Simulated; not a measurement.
# Relaxing hcp Mg, size series (36 atoms), part 2 of 2

Aim: bring hcp Mg, size series (36 atoms) to a nearby minimum of the energy and see what moves.

Kohn-Sham DFT, PBE, PAW (set soft_2), plane waves.

So far. Step 3 (Relaxation): The relaxation changed the energy by -8.21 meV/atom, and atoms moved by 0.079 Å r.m.s., 0.17 Å at most.

## 5. Single point at the relaxed geometry

The electronic structure is read at the final geometry, in a run of its own.

File input.yaml:

```yaml
crystal:
  lattice:
    - [9.627, 0.0, 0.0]
    - [-4.8135, 8.33723, 0.0]
    - [0.0, 0.0, 10.422]
  atoms:
    - { symbol: Mg, position: [0.99982, 0.99966, 0.00024] }
    - { symbol: Mg, position: [0.11106, 0.22201, 0.25022] }
    - { symbol: Mg, position: [0.99994, 0.99976, 0.50023] }
    - { symbol: Mg, position: [0.11089, 0.22192, 0.75028] }
    [... 26 atom lines left out ...]
    - { symbol: Mg, position: [0.6663, 0.33272, 0.50045] }
    - { symbol: Mg, position: [0.77749, 0.55512, 0.75033] }
    - { symbol: Mg, position: [0.66658, 0.66645, 0.00029] }
    - { symbol: Mg, position: [0.77775, 0.88868, 0.25041] }
    - { symbol: Mg, position: [0.66644, 0.66631, 0.50023] }
    - { symbol: Mg, position: [0.77756, 0.88851, 0.75036] }
kpoints:
  mp_grid: { grid: [2, 2, 2] }
hamiltonian:
  xc: pbe
scf:
  occupations: { method: fermi_dirac, width: 0.1 }
output:
  forces: true
  stress: true
  populations: true
  dos:
    method: { smearing: { sigma: 0.15 } }
    de: 0.1
    projected: { site_lists: { Mg: [Mg] } }
  eigenvalues: true
  write_density: true
  write_potential: true
  volumetric_format: npy
```

Started as:

```bash
dft run input.yaml --threads 4 --pin off --max-ram 8192MiB --backend cpu --events-out ev --progress --plain --runs-dir out
```

Numbers of over 12 decimals in the logs are rounded to 6 here.

The program printed:

```text
[...]
Crystal: 36 atoms, lattice volume = 836.496 Å³
Basis set: ecut = 420 eV, 16349 PW (Γ), exchange–correlation on 144×144×144 points (8 copies of the dense FFT grid, shifted against one another)
Bands: 216, of which v1, the nominal top of the filled ones, is band 180 counted from 1 (179 counted from 0)
Symmetry: 1 space group operations
[...]
k-points: 8
[...]
SCF iter   1: F=—  HF=-69256.049054 eV  |F-HF|=—  |Δ(HF+E_count)|=         —  Δρ=9.08e-4  dr2=8.33e-3  ethr=1.77e-3  ⟨swp⟩=7.9  Hψ=7728  notcnv=0  defer=12
[...]
SCF iter   7: F=-69256.049139 eV  HF=-69256.049139 eV  |F-HF|=3.01e-8  |Δ(HF+E_count)|=   1.51e-8  Δρ=7.08e-7  dr2=3.52e-8  ethr=2.78e-11  ⟨swp⟩=5.0  Hψ=8234  notcnv=0
SCF 1 converged in 7 iterations: F = -69256.049139 eV  dr2 = 3.52e-8
[...]
SCF converged after 7 iterations
Free energy (F): -69256.049139 eV
[...]
Internal energy: -69255.412209 eV  (E = F + TS)
E sigma→0 (E₀):  -69255.730674 eV
Entropy (-TS):   -0.636931 eV (-17.693 meV/atom)
Fermi energy:    5.470658 eV
[...]
--- Forces (eV/Å), atoms counted from 1 ---
  atom   1  Mg     0.00011467     0.00104803     0.00091729
  atom   2  Mg    -0.00113034    -0.00075575     0.00108651
  atom   3  Mg    -0.00164026    -0.00114547     0.00138109
  atom   4  Mg     0.00015657    -0.00024574     0.00031207
  atom   5  Mg     0.00140762    -0.00127615    -0.00122244
  atom   6  Mg     0.00066508    -0.00160404     0.00086888
  atom   7  Mg    -0.00007773    -0.00004123     0.00038442
  atom   8  Mg     0.00182568    -0.00106974     0.00074808
  atom   9  Mg    -0.00164779     0.00000967     0.00105245
  atom  10  Mg     0.00050835     0.00104269     0.00093572
  atom  11  Mg     0.00305373     0.00113356     0.00009342
  atom  12  Mg     0.00008026    -0.00028397     0.00031166
  atom  13  Mg     0.00004540    -0.00050137     0.00000765
  atom  14  Mg     0.00049323     0.00112817    -0.00049276
[...]
atom  35  Mg     0.00037205     0.00005500     0.00144965
  atom  36  Mg     0.00036757     0.00038462    -0.00152803
  max |Σ_I F_I| component: 2.54e-6 eV/Å
--- Stress (GPa, compression-positive) ---
       -0.312462      -0.000052       0.000000
       -0.000052      -0.315619      -0.000001
        0.000000      -0.000001      -0.491133
  P = ⅓ Tr σ = -0.3731 GPa (-3.731 kbar)
--- Band table (eV; the first three rows and the last of 8) ---
[...]
--- Löwdin populations: 36 sites ---
  site symbol       q [e]
     0     Mg      9.4410
     1     Mg      9.4410
     2     Mg      9.4410
[...]
35     Mg      9.4410
  spilling = 0.055900 (of n_electrons = 360.000000)
```

Elapsed: 41 s, on 4 threads of Arm Neoverse V2, shared host; peak memory 3.2 GiB.

The run gave:

```
free energy                             : -69256.0491 eV
free energy per atom                    : -1923.7791 eV/atom
SCF cycles                              : 7
pressure                                : -0.3731 GPa
r.m.s. force component                  : 0.00111 eV/Å
longest force                           : 0.00387 eV/Å
Fermi energy                            : 5.471 eV
levels partly filled by over 2 per cent : 70
spilling of the projection              : 0.0559
```

States in the cell by windows of 0.5 eV, zero at the Fermi level; the larger projections on atomic orbitals stand beside the total:

```
from (eV)  to (eV)  total  Mg s
      -10       -7    0.0   0.0
       -7     -6.5    0.3   0.3
     -6.5       -6    2.2   2.2
       -6     -5.5    2.8   2.8
     -5.5       -5    2.1   2.1
       -5     -4.5    7.2   7.1
     -4.5       -4    3.2   3.2
       -4     -3.5    3.5   3.3
     -3.5       -3    7.6   6.9
       -3     -2.5    7.2   6.3
     -2.5       -2    3.5   2.8
       -2     -1.5   12.6   8.5
     -1.5       -1    2.6   0.8
       -1     -0.5    3.4   1.6
     -0.5        0   13.8   4.2
        0      0.5    6.9   2.2
      0.5        1    9.1   3.7
        1      1.5    6.8   1.6
      1.5        2    8.4   1.9
```

The stored curve holds about 72 of the 360 electrons; the rest, give or take the few that broadening carries across the Fermi level, lie in deeper levels below its range.

The levels nearest the highest filled one (over half full), pooled over k-points and spins:

```
level less the highest filled one (eV)  occupation
                               -5.0e-4        1.20
                               -5.0e-4        1.20
                               -3.0e-4        1.20
                               -1.0e-4        1.20
                               -1.0e-4        1.20
                                     0        1.20
                                 0.328       0.106
                                 0.328       0.106
                                 0.328       0.106
                                 0.328       0.106
                                 0.391       0.058
                                 0.391       0.058
```

Valence density in the ab plane at fractional z = 0.000, with atoms of Mg within 0.2 Å of it. It is the smooth field of the valence electrons, not physical close to the nuclei.

Ten steps, logarithmic in the rise over the least value, from '_' (0 e/Å³) to '@' (25 e/Å³), each cell a mean:
```
%%==__________++%%%%==__________++%%%%==________..++%%
::____________--==::____________--==::____________--==
______________________________________________________
______________________________________________________
______________________________________________________
....______________..::______________....______________
##**--__________==##**::__________==##**::__________==
@@##::________==%%@@##::________--%%@@##::________==%%
%%++__________++%%%%==__________++%%%%++________..++%%
--____________--==--____________--==--____________--++
______________________________________________________
______________________________________________________
______________________________________________________
....______________..::______________....______________
##**--__________==##**::__________==##**::__________==
@@##::________==%%@@##::________--%%@@##::________==%%
%%++__________++%%%%==__________++%%%%++________..++%%
--____________--==--____________--++--____________--++
______________________________________________________
______________________________________________________
______________________________________________________
....______________....______________....______________
##**--__________==****::__________==****--__________--
@@##::________==%%@@##::________--%%@@%%::________--%%
```
Columns run along a (9.6 Å), rows up along b (9.6 Å). Atoms in or near the plane, at fractional coordinates: Mg at (0.00, 0.00), Mg at (0.00, 0.33), Mg at (0.00, 0.67), Mg at (0.33, 0.00), Mg at (0.33, 0.33), Mg at (0.33, 0.67), Mg at (0.67, 0.00), Mg at (0.67, 0.33), Mg at (0.67, 0.67).

Electrostatic potential energy in the ab plane at fractional z = 0.000, with atoms of Mg within 0.2 Å of it. With pseudopotentials it is smooth inside the atoms' cores, unlike the true potential.

Ten even steps from '_' (-76 eV) to '@' (7 eV), each cell a mean:
```
..**%%@@@@@@%%==....**%%@@@@@@%%==__..**%%@@@@@@%%++__
##@@@@@@@@@@%%**++##@@@@@@@@@@%%**++##%%@@@@@@@@%%**++
@@@@@@@@@@@@@@%%@@@@@@@@@@@@@@@@%%@@@@@@@@@@@@@@@@%%@@
@@@@@@@@@@@@@@@@@@@@@@@@@@@@@@@@@@@@@@@@@@@@@@@@@@@@@@
@@@@@@@@@@@@@@@@@@@@@@@@@@@@@@@@@@@@@@@@@@@@@@@@@@@@@@
%%##%%@@@@@@@@@@@@%%##%%@@@@@@@@@@@@%%##%%@@@@@@@@@@@@
--==##@@@@@@@@%%**----##@@@@@@@@%%**----##@@@@@@@@%%**
__::##@@@@@@@@**..__::##@@@@@@@@**..__::##@@@@@@@@**..
..**%%@@@@@@%%++....**%%@@@@@@%%++....**%%@@@@@@%%++..
##%%@@@@@@@@%%**++##%%@@@@@@@@%%**++##%%@@@@@@@@%%**++
@@@@@@@@@@@@@@%%%%@@@@@@@@@@@@@@%%@@@@@@@@@@@@@@@@%%%%
@@@@@@@@@@@@@@@@@@@@@@@@@@@@@@@@@@@@@@@@@@@@@@@@@@@@@@
@@@@@@@@@@@@@@@@@@@@@@@@@@@@@@@@@@@@@@@@@@@@@@@@@@@@@@
%%##%%@@@@@@@@@@@@%%##%%@@@@@@@@@@@@%%##%%@@@@@@@@@@@@
----##@@@@@@@@%%**----##@@@@@@@@%%**----##@@@@@@@@%%**
__::##@@@@@@@@**..__::##@@@@@@@@**..__::##@@@@@@@@**..
..**%%@@@@@@%%++....**%%@@@@@@%%++....**%%@@@@@@%%++..
##%%@@@@@@@@%%**++##%%@@@@@@@@%%**++##%%@@@@@@@@%%**++
@@@@@@@@@@@@@@%%%%@@@@@@@@@@@@@@%%%%@@@@@@@@@@@@@@%%%%
@@@@@@@@@@@@@@@@@@@@@@@@@@@@@@@@@@@@@@@@@@@@@@@@@@@@@@
@@@@@@@@@@@@@@@@@@@@@@@@@@@@@@@@@@@@@@@@@@@@@@@@@@@@@@
%%%%%%@@@@@@@@@@@@%%%%%%@@@@@@@@@@@@%%%%%%@@@@@@@@@@@@
----##@@@@@@@@%%**----##@@@@@@@@%%**----##@@@@@@@@%%**
__::##@@@@@@@@**..__::##@@@@@@@@**..__::##@@@@@@@@**..
```
Columns run along a (9.6 Å; values clipped at the 3rd and 97th percentile), rows up along b (9.6 Å). Atoms in or near the plane, at fractional coordinates: Mg at (0.00, 0.00), Mg at (0.00, 0.33), Mg at (0.00, 0.67), Mg at (0.33, 0.00), Mg at (0.33, 0.33), Mg at (0.33, 0.67), Mg at (0.67, 0.00), Mg at (0.67, 0.33), Mg at (0.67, 0.67).

Local excerpt of 13 atoms (numbers count through the whole input) about Mg16, picked at random; x, y, z are measured from there.

```
atom      x      y      z  distance (Å)  bonds
Mg16   0.00   0.00   0.00          0.00     12
Mg31   1.60   0.92  -2.60          3.20     12
Mg17  -1.60   0.93   2.60          3.20     12
Mg13   0.00  -1.85   2.61          3.20     12
Mg19  -1.60   0.93  -2.61          3.20     12
Mg29   1.60   0.93   2.61          3.20     12
Mg15   0.00  -1.85  -2.61          3.20     12
Mg12  -1.60  -2.78   0.00          3.21     12
Mg24   1.61  -2.78   0.00          3.21     12
Mg32   1.60   2.78   0.00          3.21     12
Mg20  -1.60   2.78   0.00          3.21     12
 Mg4  -3.21   0.00   0.00          3.21     12
Mg28   3.21   0.00   0.00          3.21     12
```

The column of bonds counts only the pairs Mg-Mg within 3.62 Å; other neighbours, such as metal atoms beside each other in a compound, aren't counted, and periodic images can show an atom twice.

## 6. What came out

* energy change in the relaxation: -8.213 meV/atom
* r.m.s. displacement: 0.079 Å
* largest displacement: 0.165 Å
* free energy per atom: -1923.7791 eV/atom
* density: 1.737 g/cm³
* pressure: -0.3731 GPa
* r.m.s. force component: 0.00111 eV/Å
* wall time of the 3 DFT runs: 2.2 min

Relaxation lowers the energy by 8.21 meV/atom and moves atoms by 0.079 Å r.m.s.; the r.m.s. force component goes from 0.13 to 0.0011 eV/Å, the pressure goes from -0.23 to -0.37 GPa. By the final cutoffs no bond was broken or made. The r.m.s. move is of the size of the random displacements put into the start (0.087 Å r.m.s. in three dimensions). First to last step the energy falls by 0.296 eV; the largest move, 0.16 Å, is that of Mg31. The Mg-Mg bonds go from 3.204 Å (spread 0.066) to 3.203 Å (spread 0.006). With the cutoffs above, all Mg atoms have 12 bonded neighbours. Levels near the Fermi energy are neither full nor empty under the smearing, so no gap is quoted.

[Logs are printed without paths, hosts, clocks, repeated set-up lines and the standing remarks that a program may print on its own settings, such as how far it seeks lower states.]

[Hosts, paths, dates, database ids (printed as entryN), source tags and the programs' standing remarks are cut or masked in the printed files.]
